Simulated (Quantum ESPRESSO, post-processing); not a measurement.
# CaF2 (fluorite type): gap and tunnelling decay against the lattice constant, part 2 of 2

Aim: the equilibrium lattice constant of CaF2 (fluorite type), and how gap and tunnelling decay along [001] change around it.

Quantum ESPRESSO 7.5; plane-wave DFT, PBE, GBRV ultrasoft pseudopotentials.

So far. Step 6 (Ground state, a = 5.528 Å): The run needed 11 iterations to bring the estimated error under 1e-09 Ry.

### Step 9. Complex bands with pwcond.x, a = 5.694 Å (continued)

K across = (0, 0) in the cell's reciprocal vectors; values within 0.0025 1/Å of each other count once, columns are sorted by size at each energy, a dash where no further value was kept. The Im kz of the slowest decaying states by energy, zero at the highest filled level of the SCF mesh:

```csv
energy (eV),decay 1 (Å⁻¹),decay 2 (Å⁻¹),decay 3 (Å⁻¹)
-1.11,0.491,0.863,1.33
-0.74,0.536,0.796,1.31
-0.37,0.344,0.595,1.29
0.00,0.201,0.629,1.27
0.37,0.281,0.308,0.815
0.74,0.374,0.381,0.916
1.11,0.42,0.447,0.985
1.48,0.453,0.496,1.04
1.85,0.477,0.534,1.08
2.22,0.493,0.563,1.11
2.59,0.503,0.586,1.09
2.96,0.508,0.603,1.07
3.33,0.506,0.616,1.04
3.70,0.499,0.625,1.01
4.07,0.486,0.631,0.983
4.81,0.44,0.631,0.904
5.18,0.405,0.626,0.859
5.55,0.358,0.617,0.81
5.92,0.295,0.604,0.755
6.29,0.2,0.587,0.691
6.66,0.564,0.615,0.795
7.03,0.519,0.535,0.763
7.40,0.38,0.497,0.727
7.77,0.446,0.682,0.733
8.14,0.071,0.376,0.58
8.51,0.073,0.265,0.323
8.88,0.43,1.05,1.60
9.25,0.516,0.993,1.58
9.62,0.347,0.56,0.894
9.99,0.314,0.517,0.587
```

### Step 10. SCF with pw.x, a = 5.86 Å

File a4.scf.in:

```
&control
  prefix = 'a4.scf'
  outdir = './out'
  pseudo_dir = './pseudo'
  calculation = 'scf'
  tprnfor = .true.
/
&system
  ibrav = 0
  nat = 6
  ntyp = 2
  ecutwfc = 40
  ecutrho = 200
  occupations = 'fixed'
  nbnd = 28
/
&electrons
  conv_thr = 1e-09
  mixing_beta = 0.6
  electron_maxstep = 120
/
ATOMIC_SPECIES
  Ca  40.0780  ca_pbe_v1.uspp.F.UPF
  F   18.9984  f_pbe_v1.4.uspp.F.UPF
CELL_PARAMETERS angstrom
  4.14364573775317 0.00000000000000 0.00000000000000
  0.00000000000000 4.14364573775317 0.00000000000000
  0.00000000000000 0.00000000000000 5.86000000000000
ATOMIC_POSITIONS crystal
  Ca  0.000000000000 0.000000000000 0.000000000000
  F   0.500000000000 0.000000000000 0.250000000000
  F   0.000000000000 0.500000000000 0.250000000000
  Ca  0.500000000000 0.500000000000 0.500000000000
  F   0.500000000000 0.000000000000 0.750000000000
  F   0.000000000000 0.500000000000 0.750000000000
K_POINTS automatic
  6 6 6 0 0 0
```

On the command line:

```sh
$ OMP_NUM_THREADS=1 mpirun -n 4 pw.x -nk 4 -in a4.scf.in > a4.scf.out
```

Wall time 8 s (4 MPI ranks of Intel Xeon 6975P-C (Granite Rapids), shared host); peak memory 0.41 GiB.

Read from the output:

| Item | Value |
| --- | --- |
| free energy | -4699.0632 eV |
| valence top, on the run's zero | 1.562 eV |
| conduction bottom, on the run's zero | 7.695 eV |
| gap by band count | 6.133 eV |

### Step 11. Complex band structure, a = 5.86 Å

File a4.cbs.in:

```
&inputcond
  outdir = './out'
  prefixl = 'a4.scf'
  band_file = 'a4.cbs'
  ikind = 0
  ewind = 4.0
  epsproj = 1e-05
  nz1 = 7
  energy0 = 9.99
  denergy = -0.37
/
3
  0.00000000 0.00000000 1.00000000
  0.50000000 0.00000000 1.00000000
  0.50000000 0.50000000 1.00000000
31
```

On the command line:

```sh
$ OMP_NUM_THREADS=1 mpirun -n 4 pwcond.x -in a4.cbs.in > a4.cbs.out
```

The job ended after 70 s (4 MPI ranks; peak memory 0.33 GiB; 4.7 min of CPU time).

This step gave:

* peak of the smallest κ at (1/2, 0): 0.688 Å⁻¹

K across = (0, 0) in the cell's reciprocal vectors; values within 0.0025 1/Å of each other count once, columns are sorted by size at each energy, a dash where no further value was kept. The Im kz of the slowest decaying states by energy, zero at the highest filled level of the SCF mesh:

```
energy (eV)  decay 1 (Å⁻¹)  decay 2 (Å⁻¹)  decay 3 (Å⁻¹)
      -1.11          0.478          0.847           1.32
      -0.74          0.576          0.804           1.30
       0.00          0.199          0.643           1.25
       0.37          0.291          0.311          0.839
       1.11          0.423           0.46           1.01
       1.48          0.455          0.508           1.06
       2.22           0.49          0.574           1.10
       2.59          0.497          0.595           1.08
       2.96          0.498          0.611           1.05
       3.70          0.479           0.63              1
       4.07           0.46          0.633          0.966
       4.81          0.395          0.628          0.882
       5.18          0.346           0.62          0.834
       5.92          0.172           0.59          0.719
       6.29          0.566          0.647          0.813
       6.66          0.535          0.558          0.781
       7.40          0.189           0.44            0.7
       7.77          0.067          0.361          0.595
       8.51          0.445           1.05           1.55
       8.88          0.529          0.977           1.53
       9.62          0.573          0.598           1.03
       9.99          0.399          0.613          0.659
```

### Step 12. The series side by side

Energy, gap and decay by lattice constant:

| a (Å) | energy over the lowest (eV a cell) | gap on the mesh (eV) | slowest κ at mid-gap (1/Å) | at k across | peak of κ at the zone centre (1/Å) |
| --- | --- | --- | --- | --- | --- |
| 5.196 | 0.724 | 8.23 | 0.541 | the zone centre | - |
| 5.362 | 0.142 | 7.63 | 0.528 | the zone centre | - |
| 5.528 | 0.000 | 7.08 | 0.517 | the zone centre | - |
| 5.694 | 0.180 | 6.58 | 0.506 | the zone centre | - |
| 5.860 | 0.595 | 6.13 | 0.496 | the zone centre | - |

### Step 13. Worked from the printed numbers

Through 10 Å of barrier T ∝ exp(−2κd) is exp(−20 × 0.541) = 2e-05 at a = 5.196 Å and exp(−20 × 0.496) = 4.9e-05 at 5.860 Å, interfaces aside.

### Step 14. What came out

| Quantity | Value |
| --- | --- |
| lattice constant of least energy | 5.510 Å |
| at a = 5.196 Å: gap, slowest decay at mid-gap | 8.23 eV, 0.541 1/Å |
| at a = 5.362 Å: gap, slowest decay at mid-gap | 7.63 eV, 0.528 1/Å |
| at a = 5.528 Å: gap, slowest decay at mid-gap | 7.08 eV, 0.517 1/Å |
| at a = 5.694 Å: gap, slowest decay at mid-gap | 6.58 eV, 0.506 1/Å |
| at a = 5.860 Å: gap, slowest decay at mid-gap | 6.13 eV, 0.496 1/Å |

What this shows: At a = 5.528 Å, the point nearest the energy minimum, the gap is 7.08 eV and the slowest state decays with κ = 0.517 1/Å at mid-gap (PBE, GBRV ultrasoft). A third-order Birch-Murnaghan fit puts the least energy at a = 5.510 Å. As the lattice grows from 5.20 to 5.86 Å the gap falls (8.23 to 6.13 eV) and the slowest decay at mid-gap falls (0.541 to 0.496 1/Å). Of the three points across the current, the slowest decay belongs to the zone centre throughout. In a two-band model κ at mid-gap is 0.5123 √(m* E_g/4) with m* in electron masses; the values here ask for m* of 0.54 to 0.61, while κ/E_g runs from 0.066 to 0.081 1/(Å eV). κ at mid-gap is interpolated between grid points. Where the gap is indirect this mass is a fitting number, not a band mass. The structure type is imposed. Only three points across the current were solved, and the gap is that of the SCF mesh. A semilocal gap is too small, and so are decay constants deep inside it.

[Logs are printed without paths, hosts, clocks, repeated set-up lines and the standing remarks that a program may print on its own settings, such as how far it seeks lower states.]

[Hosts, paths, dates, database ids (printed as entryN), source tags and the programs' standing remarks are cut or masked in the printed files.]

[Maps of the electrostatic potential energy from the unnamed code leave out the sawtooth potential of an applied field or a dipole correction, so their vacuum need not be flat; planar profiles and work functions include it.]
